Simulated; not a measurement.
## Convergence of a linear-scaling basis for V/W superlattice along [001] (64 atoms)

The cell holds 64 atoms: 32 V and 32 W. Cell: a = 6.195 Å, b = 6.195 Å, c = 24.789 Å, α = 90.0°, β = 90.0°, γ = 90.0°. It derives from V and W. bcc lattice with in-plane constant 3.0975 A; 4 periods of V and 4 of W along [001], 2 x 2 in-plane cells; the two parts stretched along z by 0.9633 and 1.0374; not relaxed, displaced by a Gaussian of 0.02 A. Regions: V, 32 atoms (32 V); W, 32 atoms (32 W). The structure's axis is c.

```yaml
method: Kohn-Sham DFT, PBE, PAW (set soft_2), plane waves (and 2 further levels or steps)
program: unnamed code
settings_of_one_run: cutoff 420 eV, 3×3×1 k-mesh, cold occupations, smearing width 0.15 eV
cost: 6 runs, 23 min in all on 8 threads of Arm Neoverse N1, shared host (the runs of this entry)
notes: This run has no spin polarisation, although V can carry a moment. 47 levels are partly filled, by over 2 % (on the run’s k-points), as in a metal. The geometry was built by rule, was displaced at random and isn’t relaxed at this level: its force components are 0.34 eV/Å r.m.s. The host structure and its lattice constant were typed by rule, without a check against the phase diagram. No spin–orbit coupling is included, so levels derived from the heavy atoms are approximate.
free_energy_per_atom: -6648.6040 eV/atom
density: 13.11 g/cm³
pressure: 2.121 GPa
r_m_s_force_component: 0.3403 eV/Å
wall_time_of_the_3_dft_runs: 23 min
```

Against plane waves at 420 eV, the forces differ by 0.82 meV/Å (0.24 %) with support functions medium. Differences between support functions and plane waves include what basis error the plane-wave run still has.

[Logs are printed without paths, hosts, clocks, repeated set-up lines and the standing remarks that a program may print on its own settings, such as how far it seeks lower states.]

[Hosts, paths, dates, database ids (printed as entryN), source tags and the programs' standing remarks are cut or masked in the printed files.]
